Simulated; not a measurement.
**SnSe2 (1T monolayer): band edges against the vacuum level**

Aim: where the band edges of SnSe2 (1T monolayer) lie below the vacuum, level by level.

Calculated with an electronic-structure code; density functionals and G0W0, plane waves, PAW, Coulomb interaction cut off across the vacuum.

Report form: the programs' logs are mostly left out.

### Step 1. Set-up

The cell holds 3 atoms: 1 Sn and 2 Se. Its edges and angles: a = 3.869 Å, b = 3.869 Å, c = 29.600 Å, α = 90.0°, β = 90.0°, γ = 120.0°. Vacuum lies along c.

The structure was relaxed with PBE. The runs that relaxed it are not among those shown. The Coulomb interaction is cut off across the vacuum.

### Step 2. PBE, 6×6×1 mesh

Levels along a band path, at the cheap level, show where the edges lie and whether the meshes to come will hold them.

This step: DFT, PBE, plane waves, PAW; PAW set soft_1.

Contents of input.yaml:

```yaml
crystal:
  lattice:
    - [3.8693422625, 0.0, 0.0]
    - [-1.9346711312, 3.3509486952, 0.0]
    - [0.0, 0.0, 29.6]
  atoms:
    - { symbol: Sn, position: [0.0, 0.0, 0.5] }
    - { symbol: Se, position: [0.3333333333, 0.6666666667, 0.553855976] }
    - { symbol: Se, position: [0.6666666667, 0.3333333333, 0.446144024] }
  periodic: [true, true, false]
kpoints:
  mp_grid: { grid: [6, 6, 1] }
  band_path:
    path:
      - [0, 0, 0]
      - [0.5, 0, 0]
      - [0.3333333333333, 0.3333333333333, 0]
      - [0, 0, 0]
    npoints: 10
hamiltonian:
  xc: pbe
  pseudopotentials: { kind: paw, paw: { folder: soft_1 } }
scf:
  occupations: { method: fermi_dirac, width: 0.02 }
  n_extra_bands: 5
output:
  eigenvalues: true
  write_density: true
  write_potential: true
  elf: true
  volumetric_format: npy
```

Started as:

```bash
$ dft run input.yaml --threads 4 --pin off --max-ram 17510MiB --backend cpu --events-out ev --progress --plain --runs-dir out
```

Run time: 3.4 s. Hardware: 4 threads of Arm Neoverse V1, shared host; peak memory 0.67 GiB.

This step gave:

```
filled bands                    : 23
gap                             : 0.7903 eV
valence top at                  : k = (0.150, 0.000, 0.000)
conduction bottom at            : M
least direct gap                : 1.102 eV
cell height                     : 29.60 Å
thickness between outer atoms   : 3.188 Å
ionisation potential (top face) : 6.046 eV
electron affinity (top face)    : 5.256 eV
```

The gap is indirect, with the least direct gap 0.31 eV higher.

Table of planar mean of the electrostatic potential energy by height above the sheet's middle:

height above the sheet's middle (Å), planar mean of the electrostatic potential energy (eV) and a bar from the least value:
```
     -5.5        0.0 ##############################
     -5.0        0.0 ##############################
     -4.5        0.0 ##############################
     -4.0        0.0 ##############################
     -3.5       -0.1 ##############################
     -3.0       -0.6 ############################
     -2.5       -2.9 ######################
     -2.0       -6.3 #############
     -1.5       -6.9 ###########
     -1.0       -9.1 #####
     -0.5      -11.0 
      0.0      -10.2 ##
      0.5      -11.0 
      1.0       -9.1 #####
      1.5       -6.9 ###########
      2.0       -6.3 #############
      2.5       -2.9 ######################
      3.0       -0.6 ############################
      3.5       -0.1 ##############################
      4.0        0.0 ##############################
      4.5        0.0 ##############################
      5.0        0.0 ##############################
      5.5        0.0 ##############################
```

### Step 3. r2SCAN, 9×9×1 mesh

The meta-GGA depends on the orbitals through the kinetic-energy density, which usually opens the gap somewhat.

This step: DFT, r2SCAN, plane waves, PAW; PAW set soft_1.

Contents of input.yaml:

```yaml
crystal:
  lattice:
    - [3.8693422625, 0.0, 0.0]
    - [-1.9346711312, 3.3509486952, 0.0]
    - [0.0, 0.0, 29.6]
  atoms:
    - { symbol: Sn, position: [0.0, 0.0, 0.5] }
    - { symbol: Se, position: [0.3333333333, 0.6666666667, 0.553855976] }
    - { symbol: Se, position: [0.6666666667, 0.3333333333, 0.446144024] }
  periodic: [true, true, false]
kpoints:
  mp_grid: { grid: [9, 9, 1] }
  band_path:
    path:
      - [0.0, 0.0, 0.0]
      - [0.5, 0.0, 0.0]
      - [0.3333333333, 0.3333333333, 0.0]
      - [0.15, 0.0, 0.0]
    npoints: 1
hamiltonian:
  xc: r2scan
  pseudopotentials: { kind: paw, paw: { folder: soft_1 } }
scf:
  occupations: { method: fixed }
  n_extra_bands: 5
output:
  eigenvalues: true
```

The job ended after 7 s (4 threads; peak memory 1.4 GiB; 26 s of CPU time).

Numbers from this step:

```yaml
gap: 1.069 eV
valence_top_at: k = (0.150, 0.000, 0.000)
conduction_bottom_at: M
least_direct_gap: 1.384 eV
cell_height: 29.6 Å
thickness_between_outer_atoms: 3.188 Å
ionisation_potential_top_face: 6.380 eV
electron_affinity_top_face: 5.311 eV
```

The gap stands +0.28 eV against PBE.

### Step 4. HSE06, 3×3×1 mesh

The screened hybrid is the usual rung above semilocal functionals: a quarter of exact exchange, cut off beyond a few ångström.

This step: DFT, HSE06, plane waves, PAW; PAW set soft_1.

input.yaml, as its differences from that of step 3:

```diff
@@ -11,3 +11,3 @@
 kpoints:
-  mp_grid: { grid: [9, 9, 1] }
+  mp_grid: { grid: [3, 3, 1] }
   band_path:
@@ -20,3 +20,3 @@
 hamiltonian:
-  xc: r2scan
+  xc: hse06
   pseudopotentials: { kind: paw, paw: { folder: soft_1 } }
@@ -25,2 +25,3 @@
   n_extra_bands: 5
+  convergence: { dr2_threshold: 1.0e-10 }
 output:
```

It took 42 s on 4 threads; peak memory 2.3 GiB.

Numbers from this step:

```yaml
gap: 1.460 eV
valence_top_at: k = (0.150, 0.000, 0.000)
conduction_bottom_at: M
least_direct_gap: 1.798 eV
ionisation_potential_top_face: 6.539 eV
electron_affinity_top_face: 5.079 eV
```

The gap stands +0.67 eV against PBE.

### Step 5. PBE0, 3×3×1 mesh

PBE0 differs from HSE06 by long-range exchange, so the pair shows what that tail is worth.

This step: DFT, PBE0, plane waves, PAW; PAW set soft_1.

input.yaml, as its differences from that of step 4:

```diff
@@ -20,3 +20,3 @@
 hamiltonian:
-  xc: hse06
+  xc: pbe0
   pseudopotentials: { kind: paw, paw: { folder: soft_1 } }
@@ -25,4 +25,7 @@
   n_extra_bands: 5
-  convergence: { dr2_threshold: 1.0e-10 }
 output:
   eigenvalues: true
+  write_density: true
+  write_potential: true
+  elf: true
+  volumetric_format: npy
```

The job ended after 43 s (4 threads; peak memory 2.3 GiB).

Numbers from this step:

```
gap                             : 2.134 eV
valence top at                  : k = (0.150, 0.000, 0.000)
conduction bottom at            : M
least direct gap                : 2.522 eV
ionisation potential (top face) : 6.881 eV
electron affinity (top face)    : 4.747 eV
```

The gap stands +1.34 eV against PBE.

### Step 6. G0W0@PBE, 145 bands, 6×6×1 mesh

G0W0 replaces the xc potential by the self-energy, built once from these orbitals. Only a window of levels is corrected, while the sums run over the empty bands that the input names. This step takes PAW set soft_1 files.

This step: G0W0 on PBE, plane waves, PAW; PAW set soft_1.

Contents of input.yaml:

```yaml
crystal:
  lattice:
    - [3.8693422625, 0.0, 0.0]
    - [-1.9346711312, 3.3509486952, 0.0]
    - [0.0, 0.0, 29.6]
  atoms:
    - { symbol: Sn, position: [0.0, 0.0, 0.5] }
    - { symbol: Se, position: [0.3333333333, 0.6666666667, 0.553855976] }
    - { symbol: Se, position: [0.6666666667, 0.3333333333, 0.446144024] }
  periodic: [true, true, false]
kpoints:
  mp_grid: { grid: [6, 6, 1] }
hamiltonian:
  xc: pbe
  pseudopotentials: { kind: paw, paw: { folder: soft_1 } }
scf:
  occupations: { method: fixed }
gw:
  n_empty_bands: 122
  ecut_chi: 27.0
  qp_bands: [v2, c2]
  qp_kpoints: band_edges
  screening: { model: contour_deformation }
```

The job ended after 27 s (4 threads; peak memory 0.97 GiB).

Numbers from this step:

```
bands summed                                 : 145
plane waves in the screening matrix          : 127
G0W0 gap on the mesh                         : 1.696 eV
k of the valence top                         : 0, 0.1667, 0
k of the conduction bottom                   : 0, -0.5, 0
starting gap on the mesh                     : 0.7977 eV
least direct G0W0 gap on the computed points : 2.060 eV
```

The gap on the mesh goes from 0.80 eV to 1.70 eV, a correction of +0.90 eV. Between the two edge states, bare exchange in place of the xc potential would open the gap by 5.09 eV, and correlation takes back 4.19 eV.

### Step 7. G0W0@PBE, 368 bands, 6×6×1 mesh

Bands and screening cutoff are moved together, since each hides the error of the other.

input.yaml, as its differences from that of step 6:

```diff
@@ -18,4 +18,4 @@
 gw:
-  n_empty_bands: 122
-  ecut_chi: 27.0
+  n_empty_bands: 345
+  ecut_chi: 54.0
   qp_bands: [v2, c2]
```

Wall time 1.8 min (4 threads); peak memory 2.5 GiB.

Numbers from this step:

| Item | Value |
| --- | --- |
| bands summed | 368 |
| plane waves in the screening matrix | 341 |
| G0W0 gap on the mesh | 1.698 eV |
| k of the valence top | 0, 0.1667, 0 |
| k of the conduction bottom | 0, -0.5, 0 |
| starting gap on the mesh | 0.7977 eV |
| least direct G0W0 gap on the computed points | 2.040 eV |

Against the run with 6×6×1 mesh, 122 empty bands, screening to 27 eV, PAW set soft_1 files, the gap moves by +0.002 eV.

### Step 8. G0W0@PBE, 767 bands, 6×6×1 mesh

input.yaml, as its differences from that of step 7:

```diff
@@ -17,5 +17,6 @@
   occupations: { method: fixed }
+  convergence: { dr2_threshold: 1.0e-10 }
 gw:
-  n_empty_bands: 345
-  ecut_chi: 54.0
+  n_empty_bands: 744
+  ecut_chi: 90.0
   qp_bands: [v2, c2]
```

The job ended after 9.3 min (4 threads; peak memory 5.9 GiB; 37 min of CPU time).

This step gave:

| Property | Result |
| --- | --- |
| bands summed | 767 |
| plane waves in the screening matrix | 687 |
| G0W0 gap on the mesh | 1.735 eV |
| k of the valence top | 0, 0.1667, 0 |
| k of the conduction bottom | 0, -0.5, 0 |
| starting gap on the mesh | 0.7977 eV |
| least direct G0W0 gap on the computed points | 2.059 eV |

Against the run with 6×6×1 mesh, 345 empty bands, screening to 54 eV, PAW set soft_1 files, the gap moves by +0.04 eV.

### Step 9. Edges on one scale

Energies in eV below the vacuum level of the top face. Times are wall times on 4 threads of Arm Neoverse V1, shared host, good to a factor of about two.

| level | mesh | ionisation potential | electron affinity | difference | time |
| --- | --- | --- | --- | --- | --- |
| PBE | 6×6×1 | 6.05 | 5.26 | 0.79 | 3.4 s |
| r2SCAN | 9×9×1 | 6.38 | 5.31 | 1.07 | 7 s |
| HSE06 | 3×3×1 | 6.54 | 5.08 | 1.46 | 42 s |
| PBE0 | 3×3×1 | 6.88 | 4.75 | 2.13 | 43 s |
| G0W0@PBE, 145 bands | 6×6×1 | 6.08 | 4.38 | 1.70 | 27 s |
| G0W0@PBE, 368 bands | 6×6×1 | 6.37 | 4.67 | 1.70 | 1.8 min |
| G0W0@PBE, 767 bands | 6×6×1 | 6.61 | 4.88 | 1.73 | 9.3 min |

### Step 10. Summary of results

```yaml
pbe: IP 6.05 eV, EA 5.26 eV
r2scan: IP 6.38 eV, EA 5.31 eV
hse06: IP 6.54 eV, EA 5.08 eV
pbe0: IP 6.88 eV, EA 4.75 eV
g0w0_pbe_767_bands_short_of_the_band_limit: IP 6.61 eV, EA 4.88 eV
estimated_g0w0_limit: IP 6.84 eV, EA 5.07 eV
known_limits: not at the basis limit; coarse mesh for a sheet; no spin-orbit coupling
```

From 145 to 767 bands the ionisation potential grows by +0.54 eV while the gap changes by +0.04 eV. A line in one over the bands estimates limits of 6.84 eV and 5.07 eV; the pair below gives 6.56 eV for the first, so the estimate is still climbing and is likely low. Against PBE, G0W0 at that limit moves the valence edge by −0.79 eV and the conduction edge by +0.19 eV. Absolute G0W0 levels, the valence edge above all, usually converge more slowly with bands than the gap, and all values hold for this one mesh. The mesh in the plane is coarse for a sheet; gap and any exciton binding can still move on denser ones. The many-body steps are scalar-relativistic: spin-orbit coupling is not in them.

[Paths, hosts, dates, memory and timing lines, banners, echoed tables and standing remarks are left out of the program output.]

[Logs are printed without paths, hosts, clocks, repeated set-up lines and the standing remarks that a program may print on its own settings, such as how far it seeks lower states.]

[Runs of the session that timed out or met a known fault of the program may be left out.]

[Cells called generated may have been cut or substituted from an entry of the Crystallography Open Database or the Materials Project.]

[Hosts, paths, dates, database ids (printed as entryN), source tags and the programs' standing remarks are cut or masked in the printed files.]
